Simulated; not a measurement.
# The stack of silicene under Ga2Se2, upper layer turned by 180° between two gates

How do the bands of the stack of silicene under Ga2Se2, upper layer turned by 180° follow a displacement field between two gates?

Calculated with an electronic-structure code; plane-wave DFT, PBEsol-D3(BJ), built-in PAW, in the first sound run; inputs show where later runs differ.

### 1. Starting point

The cell holds 6 atoms: 2 Si, 2 Se and 2 Ga. Cell: a = 3.846 Å, b = 3.846 Å, c = 47.169 Å, α = 90.0°, β = 90.0°, γ = 120.0°. Regions: layer 1: silicene, 2 atoms (2 Si); layer 2: Ga2Se2, 4 atoms (2 Se and 2 Ga). Vacuum lies along c.

### 2. Relaxation

The starting cell is a guess, so the in-plane lattice and the atoms are relaxed first, with the slab cut off from its images along the normal.

File input.yaml:

```yaml
crystal:
  lattice:
    - [3.846, 0.0, 0.0]
    - [-1.923, 3.330733703, 0.0]
    - [0.0, 0.0, 47.169104974]
  atoms:
    - { symbol: Si, position: [0.6666666667, 0.3333333333, 0.4144662064] }
    - { symbol: Si, position: [0.3333333333, 0.6666666667, 0.4240063493] }
    - { symbol: Se, position: [0.0, 0.0, 0.4886673176] }
    - { symbol: Ga, position: [0.3333333333, 0.6666666667, 0.5112361683] }
    - { symbol: Ga, position: [0.3333333333, 0.6666666667, 0.5629649429] }
    - { symbol: Se, position: [0.0, 0.0, 0.5855337936] }
  periodic: [true, true, false]
kpoints:
  mp_grid: { grid: [12, 12, 1] }
hamiltonian:
  xc: pbesol
  dispersion: d3bj
scf:
  occupations: { method: fermi_dirac, width: 0.05 }
  convergence: { dr2_threshold: 1.0e-09 }
relax:
  f_tol: 0.004
  max_steps: 90
  cell: {}
output:
  write_potential: true
  write_density: true
  volumetric_format: npy
```

Launch:

```sh
dft run input.yaml --threads 4 --pin off --max-ram 12288MiB --backend cpu --events-out ev --progress --plain --runs-dir out
```

Numbers of over 12 decimals in the logs are rounded to 6 here.

The log of the run:

```text
Warning: relax.cell: scf.convergence.dr2_threshold = 1e-9 eV is looser than the 1.83771418776e-10 eV advised for a relaxation that steers and ends on the stress (1e-10 eV for each atom of the cell: 6, times the square of relax.cell.stress_2d_tol = 0.05 N/m over 18.1 Å (the atoms' height at the walk's start and 5 Å past either face), 2.767e-2 GPa, over a crystal's default 0.05). What an SCF threshold leaves in a stress goes as its square root, and in the free energy as the threshold itself, and one threshold admits the most on a small cell: [figures from the program's tests cut] Set scf.convergence.dr2_threshold to 1.83771418776e-10 eV or tighter. [rest of the remark cut]
Engine: dft, x86_64-unknown-linux-gnu
Pseudopotentials: kind: paw
Pseudopotential: Si, paw, valence charge 4, recommended cutoff 420 eV (normal), Si.paw
Pseudopotential: Se, paw, valence charge 16, recommended cutoff 420 eV (normal), Se.paw
Pseudopotential: Ga, paw, valence charge 13, recommended cutoff 420 eV (normal), Ga.paw
Functional definition: PBEsol
  exchange = pbesol_x
  correlation = pbesol_c
Crystal: 6 atoms, lattice volume = 604.236 Å³
Basis set: ecut = 420 eV, 11773 PW (Γ), exchange–correlation on 54×54×640 points (8 copies of the dense FFT grid, shifted against one another)
Bands: 40, of which v1, the nominal top of the filled ones, is band 33 counted from 1 (32 counted from 0)
Symmetry: 6 space group operations
Space group: P3m1 (ITA 156), of the structure as read, at distance tolerance 8.5e-5 Å
k-points: 19 of 144 (time reversal used)
Non-local potential: Si, projectors of the file, l = 0: 2, l = 1: 2, l = 2: 2
Non-local potential: Se, projectors of the file, l = 0: 2, l = 1: 2, l = 2: 3, l = 3: 1
Non-local potential: Ga, projectors of the file, l = 0: 2, l = 1: 2, l = 2: 3, l = 3: 1
PAW form: soft (Blöchl's): semilocal exchange-correlation on the pseudo side does not see the compensation charge
PAW frozen core: Si, regenerated for the run's functional, and the local potential with it (the file was generated under x = pbe(κ = 0.804, μ = 0.219515), c = pbe(β = 0.066725))
PAW frozen core: Se, regenerated for the run's functional, and the local potential with it (the file was generated under x = pbe(κ = 0.804, μ = 0.219515), c = pbe(β = 0.066725))
PAW frozen core: Ga, regenerated for the run's functional, and the local potential with it (the file was generated under x = pbe(κ = 0.804, μ = 0.219515), c = pbe(β = 0.066725))
PAW one-centre angular grid: Si, 110 points (default); XC on 64 Gauss nodes
PAW one-centre angular grid: Se, 590 points (default); XC on 64 Gauss nodes
PAW one-centre angular grid: Ga, 590 points (default); XC on 64 Gauss nodes
Initial density: superposition of atomic densities (neutral atoms: chi_scale 0, normalization atom), corrected by the library's trained network
Initial wavefunctions: pseudopotential atomic-orbital guess
Functional: x = pbesol(κ = 0.804, μ = 0.123457), c = pbesol(β = 0.046)
SCF iter   1: F=—  HF=-19579.910751 eV  |F-HF|=—  |Δ(HF+E_count)|=         —  Δρ=1.61e-3  dr2=3.03e-2  ethr=1.77e-3  ⟨swp⟩=13.5  Hψ=4546  notcnv=0  defer=1
preconditioner: auto → LDOS  [metal: Δε(μ)=0.045 eV  Ē_g=12.705 eV  σ=0.050 eV  W_gap=0.22  n_scr=28 (ndim 8)  ℏωp=10.2 eV  f_vac=0.746  D(μ)=0.26/eV (n_scr^D=4)  β→1.0]
SCF iter   2: F=—  HF=-19579.937796 eV  |F-HF|=—  |Δ(HF+E_count)|=   2.70e-2  Δρ=2.07e-3  dr2=2.01e-1  ethr=4.59e-5  ⟨swp⟩=4.1  Hψ=2117  notcnv=0  defer=29
SCF iter   3: F=—  HF=-19579.928672 eV  |F-HF|=—  |Δ(HF+E_count)|=   9.12e-3  Δρ=1.41e-3  dr2=1.90e-1  ethr=4.59e-5  ⟨swp⟩=4.4  Hψ=1611  notcnv=0  defer=29
SCF iter   4: F=—  HF=-19579.912804 eV  |F-HF|=—  |Δ(HF+E_count)|=   1.59e-2  Δρ=7.49e-4  dr2=4.76e-2  ethr=4.59e-5  ⟨swp⟩=2.8  Hψ=1162  notcnv=0  defer=34
SCF iter   5: F=—  HF=-19579.907074 eV  |F-HF|=—  |Δ(HF+E_count)|=   5.73e-3  Δρ=1.70e-4  dr2=2.39e-3  ethr=4.59e-5  ⟨swp⟩=2.6  Hψ=1110  notcnv=0  defer=34
SCF iter   6: F=—  HF=-19579.906852 eV  |F-HF|=—  |Δ(HF+E_count)|=   2.22e-4  Δρ=4.57e-5  dr2=2.76e-5  ethr=3.62e-6  ⟨swp⟩=2.6  Hψ=1069  notcnv=0  defer=34
SCF iter   7: F=—  HF=-19579.906866 eV  |F-HF|=—  |Δ(HF+E_count)|=   1.45e-5  Δρ=1.83e-5  dr2=2.64e-6  ethr=4.19e-8  ⟨swp⟩=3.5  Hψ=1702  notcnv=0  defer=35
SCF iter   8: F=—  HF=-19579.906903 eV  |F-HF|=—  |Δ(HF+E_count)|=   3.69e-5  Δρ=5.28e-6  dr2=2.83e-7  ethr=4.00e-9  ⟨swp⟩=3.0  Hψ=1579  notcnv=0  defer=35
SCF iter   9: F=—  HF=-19579.906903 eV  |F-HF|=—  |Δ(HF+E_count)|=   1.49e-7  Δρ=1.98e-6  dr2=2.27e-8  ethr=4.29e-10  ⟨swp⟩=2.7  Hψ=1365  notcnv=0  defer=35
SCF iter  10: F=—  HF=-19579.906903 eV  |F-HF|=—  |Δ(HF+E_count)|=   4.66e-8  Δρ=7.66e-7  dr2=3.42e-9  ethr=3.44e-11  ⟨swp⟩=2.9  Hψ=1649  notcnv=0  defer=35
SCF iter  11: F=-19579.906903 eV  HF=-19579.906903 eV  |F-HF|=5.36e-9  |Δ(HF+E_count)|=   1.03e-8  Δρ=2.26e-7  dr2=3.25e-10  ethr=1.52e-12  ⟨swp⟩=10.8  Hψ=5596  notcnv=0
SCF 1 converged in 11 iterations: F = -19579.906903 eV  dr2 = 3.25e-10
  greatest PAW one-centre occupation: 1.000 electrons in one spin orbital (limit 2), on the Se atom at site 2 (counted from 0), in its partial waves of l = 2
relax step   1: F+E_penalty+E_count = -19579.90690335 eV  Δ(F+E_penalty+E_count) = +0.000e0 eV  max|allowed force component| = 4.704e-1 eV/Å  Δτ_max = 0.0000 Å  P = -2.621 N/m  Ω = 604.236 Å³  fix = [c, alpha, beta]  reactions: c -0.000 N/m  (11 SCF iters, accepted)
Crystal: 6 atoms, lattice volume = 583.597 Å³
Basis set: ecut = 420 eV, 11413 PW (Γ), exchange–correlation on 54×54×640 points (8 copies of the dense FFT grid, shifted against one another)
Initial density: handed on by an earlier stage of this run
Initial wavefunctions: those handed on with the density
iter 1 solved again at ethr=2.06e-4 eV; its pass at ethr=3.10e-3 eV (dr2=1.36e-1 eV) is discarded
SCF iter   1: F=—  HF=-19579.997880 eV  |F-HF|=—  |Δ(HF+E_count)|=         —  Δρ=4.47e-3  dr2=1.46e-1  ethr=2.06e-4  ⟨swp⟩=2.5  Hψ=5102  notcnv=0
preconditioner: auto → LDOS  [metal: Δε(μ)=0.038 eV  Ē_g=12.733 eV  σ=0.050 eV  W_gap=0.19  n_scr=28 (ndim 8)  ℏωp=10.4 eV  f_vac=0.747  D(μ)=0.27/eV (n_scr^D=4)  β→1.0]
SCF iter   2: F=—  HF=-19580.033883 eV  |F-HF|=—  |Δ(HF+E_count)|=   3.60e-2  Δρ=3.02e-3  dr2=3.76e-1  ethr=2.06e-4  ⟨swp⟩=5.5  Hψ=1719  notcnv=0  recentre
SCF iter   3: F=—  HF=-19579.973070 eV  |F-HF|=—  |Δ(HF+E_count)|=   6.08e-2  Δρ=1.73e-3  dr2=5.12e-2  ethr=2.06e-4  ⟨swp⟩=4.4  Hψ=1756  notcnv=0  defer=33
SCF iter   4: F=—  HF=-19579.965400 eV  |F-HF|=—  |Δ(HF+E_count)|=   7.67e-3  Δρ=3.85e-4  dr2=7.08e-3  ethr=7.76e-5  ⟨swp⟩=2.8  Hψ=1006  notcnv=0  defer=33
[...]
SCF iter   9: F=—  HF=-19579.991255 eV  |F-HF|=—  |Δ(HF+E_count)|=   2.20e-7  Δρ=3.61e-6  dr2=4.83e-8  ethr=1.10e-9  ⟨swp⟩=2.7  Hψ=1294  notcnv=0  defer=34
SCF iter  10: F=—  HF=-19579.991255 eV  |F-HF|=—  |Δ(HF+E_count)|=   9.85e-8  Δρ=1.16e-6  dr2=5.16e-9  ethr=7.31e-11  ⟨swp⟩=3.1  Hψ=1492  notcnv=0  defer=34
SCF iter  11: F=-19579.991255 eV  HF=-19579.991255 eV  |F-HF|=4.89e-9  |Δ(HF+E_count)|=   2.12e-8  Δρ=4.05e-7  dr2=8.19e-10  ethr=1.52e-12  ⟨swp⟩=11.4  Hψ=5641  notcnv=0
SCF 3 converged in 11 iterations: F = -19579.991255 eV  dr2 = 8.19e-10
relax step   3: F+E_penalty+E_count = -19579.99125545 eV  Δ(F+E_penalty+E_count) = -2.628e-2 eV  max|allowed force component| = 1.957e-1 eV/Å  Δτ_max = 0.1928 Å  P = -0.974 N/m  Ω = 582.541 Å³  energy of the carried Pulay correction = +8.940e-4 eV  fix = [c, alpha, beta]  reactions: c -0.000 N/m  (11 SCF iters, accepted)
[...]
relax step   4: F+E_penalty+E_count = -19579.99653956 eV  Δ(F+E_penalty+E_count) = -5.284e-3 eV  max|allowed force component| = 1.707e-1 eV/Å  Δτ_max = 0.0168 Å  P = -0.630 N/m  Ω = 579.468 Å³  energy of the carried Pulay correction = +1.023e-3 eV  fix = [c, alpha, beta]  reactions: c -0.000 N/m  (9 SCF iters, accepted)
[...]
relax step   5: F+E_penalty+E_count = -19580.00061476 eV  Δ(F+E_penalty+E_count) = -4.075e-3 eV  max|allowed force component| = 8.904e-2 eV/Å  Δτ_max = 0.0618 Å  P = -0.245 N/m  Ω = 579.136 Å³  energy of the carried Pulay correction = +1.037e-3 eV  fix = [c, alpha, beta]  reactions: c -0.000 N/m  (10 SCF iters, accepted)
[...]
relax step   6: F+E_penalty+E_count = -19580.00255855 eV  Δ(F+E_penalty+E_count) = -1.944e-3 eV  max|allowed force component| = 5.343e-3 eV/Å  Δτ_max = 0.0139 Å  P = +0.003 N/m  Ω = 577.204 Å³  energy of the carried Pulay correction = +1.119e-3 eV  fix = [c, alpha, beta]  reactions: c +0.000 N/m  (9 SCF iters, accepted)
[...]
relax step   7: F+E_penalty+E_count = -19580.00256225 eV  Δ(F+E_penalty+E_count) = -3.700e-6 eV  max|allowed force component| = 1.147e-3 eV/Å  Δτ_max = 0.0006 Å  P = -0.000 N/m  Ω = 577.168 Å³  energy of the carried Pulay correction = +1.121e-3 eV  fix = [c, alpha, beta]  reactions: c -0.000 N/m  (6 SCF iters, accepted)
Initial wavefunctions: pseudopotential atomic-orbital guess (no wavefunctions were taken with the density)
iter 1 solved again at ethr=2.72e-7 eV; its pass at ethr=3.10e-3 eV (dr2=1.80e-4 eV) is discarded
SCF iter   1: F=—  HF=-19580.001508 eV  |F-HF|=—  |Δ(HF+E_count)|=         —  Δρ=1.99e-5  dr2=5.90e-7  ethr=2.72e-7  ⟨swp⟩=5.3  Hψ=7264  notcnv=0
SCF iter   2: F=—  HF=-19580.001557 eV  |F-HF|=—  |Δ(HF+E_count)|=   4.84e-5  Δρ=1.41e-5  dr2=6.33e-7  ethr=8.94e-10  ⟨swp⟩=4.4  Hψ=2271  notcnv=0
SCF iter   3: F=—  HF=-19580.001556 eV  |F-HF|=—  |Δ(HF+E_count)|=   6.15e-7  Δρ=7.65e-6  dr2=5.88e-7  ethr=8.94e-10  ⟨swp⟩=2.0  Hψ=1396  notcnv=0
SCF iter   4: F=—  HF=-19580.001556 eV  |F-HF|=—  |Δ(HF+E_count)|=   1.92e-7  Δρ=3.50e-6  dr2=5.69e-7  ethr=8.91e-10  ⟨swp⟩=2.4  Hψ=1207  notcnv=0
SCF iter   5: F=—  HF=-19580.001556 eV  |F-HF|=—  |Δ(HF+E_count)|=   8.48e-8  Δρ=8.18e-7  dr2=2.61e-8  ethr=8.62e-10  ⟨swp⟩=2.7  Hψ=1167  notcnv=0
SCF iter   6: F=—  HF=-19580.001556 eV  |F-HF|=—  |Δ(HF+E_count)|=   4.15e-9  Δρ=3.06e-7  dr2=3.28e-9  ethr=3.95e-11  ⟨swp⟩=2.8  Hψ=1543  notcnv=0
SCF iter   7: F=-19580.001556 eV  HF=-19580.001556 eV  |F-HF|=3.17e-10  |Δ(HF+E_count)|=  4.04e-10  Δρ=9.22e-8  dr2=5.58e-11  ethr=1.52e-12  ⟨swp⟩=11.8  Hψ=6207  notcnv=0
SCF 8 converged in 7 iterations: F = -19580.001556 eV  dr2 = 5.58e-11
relax step   8: F+E_penalty+E_count = -19580.00155578 eV  Δ(F+E_penalty+E_count) = +1.006e-3 eV  max|allowed force component| = 1.122e-3 eV/Å  Δτ_max = 0.0000 Å  P = -0.005 N/m  Ω = 577.168 Å³  fix = [c, alpha, beta]  reactions: c -0.000 N/m  stress off target by 5.36e-3 N/m on what of the cell is left free  SCF on the basis re-selected at this cell (its energy is not comparable with the rows above)  (7 SCF iters)
basis re-selected at this cell: Δ(F+E_penalty+E_count) = +1.006e-3 eV, ΔP = -0.005 N/m vs the last step (what re-selecting the basis moved, of the pressure what is left beyond the Pulay correction that the steps carried, after the strain that the cell walked since its last selection, with what the two solves' SCF thresholds leave and, on support functions, any second-order correction that the steps lacked; it is no m [...]
WARN: The input density's exchange-correlation potential varies sharply where the density is thin. Do not read a vacuum level from v_tot or v_xc, or from such a field of the output density. On a cell that repeats whose density bears no net charge and no dipole along the vacuum's axis use v_es (v_loc + v_h of the components); under efield.dipole_correction with no amplitude use v_es + v_field, which holds any external [...]
SCF converged after 7 iterations
Free energy (F): -19580.001556 eV
Harris-Foulkes:  -19580.001556 eV  (|F-HF|=3.17e-10)
Internal energy: -19579.999661 eV  (E = F + TS)
E sigma→0 (E₀):  -19580.000608 eV
Entropy (-TS):   -0.001895 eV (-0.316 meV/atom)
Fermi energy:    -4.821422 eV
--- Per-component energies (eV) ---
  E_band       = -1731.064263
  E_kinetic    = 547.640022
  E_local      = -293647.071625  (includes V_loc(G=0)·N_el)
  E_nonlocal   = -280.723521
  E_hartree    = 146221.839008
  E_xc         = -451.964223
  E_vxc        = -404.386510  (∫ρ·V_xc dr)
  E_paw        = -8631.530004  (= ΣΔE_a)
  E_vpaw       = -390.198407  (= ΣTr[D̂ρ^β])
  E_aug_tail   = -0.001378  (compensation charges beyond the density's cutoff)
  E_ewald      = 136659.409702
  E_disp       = -1.403619  (pairwise vdW)
  E_core_change = 3.805978  (= ΣΔE_core)
  E_smearing   = -0.001895  (= −TS)
  E_closure    = -0.000000  (closes the sum)
  Σ components = -19580.001556   (vs F -19580.001556, Δ=0.00e0)
--- Forces (eV/Å), atoms counted from 1 ---
  atom   1  Si     0.00000000     0.00000000    -0.00014422
  atom   2  Si     0.00000000    -0.00000000     0.00018925
  atom   3  Se     0.00000000    -0.00000000     0.00066229
  atom   4  Ga     0.00000000     0.00000000    -0.00104976
  atom   5  Ga     0.00000000     0.00000000    -0.00077888
  atom   6  Se     0.00000000    -0.00000000     0.00112190
  max |Σ_I F_I| component: 5.79e-7 eV/Å
--- 2D stress c σ (N/m, compression-positive) ---
       -0.005360       0.000000      -0.000000
       -0.000000      -0.005360      -0.000000
       -0.000000      -0.000000      -0.000000
  P = ½ c Tr σ = -0.0054 N/m
--- Band table (eV; the first three rows and the last of 19) ---
  k-point 0: bands = [... 29 lower, -6.3584, -5.7068, -5.4539, -5.4539, -3.8747, -3.0278, -1.8519, -1.4081, ... 3 higher]
  k-point 1: bands = [... 29 lower, -6.4688, -6.0951, -5.6439, -5.6134, -3.4074, -2.5861, -1.7659, -1.5555, ... 3 higher]
  k-point 2: bands = [... 29 lower, -6.9433, -6.7431, -5.9744, -5.6761, -2.8301, -2.6430, -2.1731, -1.5971, ... 3 higher]
  k-point 18: bands = [... 29 lower, -8.0016, -7.5480, -7.2978, -4.8384, -4.8044, -3.2873, -2.2140, -1.5155, ... 3 higher]
  the weakly bound empty levels are not read free of the cell's end (no_gap_told)
--- Relaxed structure (7 steps of the walk, 7 accepted, 1 SCFs on fresh bases) ---
  F+E_penalty+E_count = -19580.00155578 eV   max|allowed force component| = 1.122e-3 eV/Å   (the final SCF, on the basis selected at the relaxed cell)
  cell:  # Å, volume = 577.1677 Å³
    - [3.758866, -3.2245951162165165e-18, 0]
    - [-1.879433, 3.255274, 0]
    - [0, 0, 47.169104974]
  atoms:
    - { symbol: Si, position: [0.666667, 0.333333, 0.413244] }
    - { symbol: Si, position: [0.333333, 0.666667, 0.425594] }
    - { symbol: Se, position: [-1.5052979258881597e-17, -3.0839528462168923e-17, 0.486672] }
    - { symbol: Ga, position: [0.333333, 0.666667, 0.511419] }
    - { symbol: Ga, position: [0.333333, 0.666667, 0.562704] }
    - { symbol: Se, position: [-1.0010488885753581e-17, -3.083952846216892e-17, 0.587242] }
```

Wall time 2 min (4 threads of Intel Xeon Platinum 8259CL at 2.50GHz (Skylake/Cascade Lake), shared host); peak memory 1.2 GiB.

The steps of the relaxation:

```tsv
step	energy less that of the first step (eV)	largest force component (eV/Å)	volume (Å³)
1	0.0000	0.4704	604.24
2	-0.0581	0.3473	583.60
3	-0.0844	0.1957	582.54
4	-0.0896	0.1707	579.47
5	-0.0937	0.0890	579.14
6	-0.0957	0.0053	577.20
7	-0.0957	0.0011	577.17
8*	-0.0947	0.0011	577.17
```

Relaxation steps marked * repeat the geometry before them on a plane-wave basis chosen anew for their cell, so energy and pressure can jump there.

Forces are held to the 6 operations that the run works with; a distortion that breaks them can't arise in this run.

```tsv
cell as run	before	after	change
a (Å)	3.846	3.759	-2.3 %
b (Å)	3.846	3.759	-2.3 %
```

The atoms that moved most (Å, along periodic axes as changes of fractional coordinates times the final cell, across vacuum about the mean position):

```tsv
atom	dx	dy	dz	length
Se3	0.000	0.000	-0.094	0.094
Se6	0.000	0.000	0.081	0.081
Si2	0.000	0.000	0.075	0.075
Si1	0.000	0.000	-0.058	0.058
Ga5	0.000	0.000	-0.012	0.012
Ga4	0.000	0.000	0.009	0.009
```

The relaxed structure:

```xyz
6
Lattice="3.7589 0.0000 0.0000 -1.8794 3.2553 0.0000 0.0000 0.0000 47.1691" Properties=species:S:1:pos:R:3
Si    1.8794    1.0851   19.4924
Si    0.0000    2.1702   20.0749
Se    0.0000    0.0000   22.9559
Ga    0.0000    2.1702   24.1232
Ga    0.0000    2.1702   26.5422
Se    0.0000    0.0000   27.6997
```

This step gave:

```yaml
energy_at_zero_smearing: -19580.0006 eV
```

The lattice constant a goes from 3.846 to 3.759 Å.

(Continued in part 2 of 3.)

[Logs are printed without paths, hosts, clocks, repeated set-up lines and the standing remarks that a program may print on its own settings, such as how far it seeks lower states.]

[Hosts, paths, dates, database ids (printed as entryN), source tags and the programs' standing remarks are cut or masked in the printed files.]

[Maps of the electrostatic potential energy from the program leave out the sawtooth potential of an applied field or a dipole correction, so their vacuum need not be flat; planar profiles and work functions include it.]
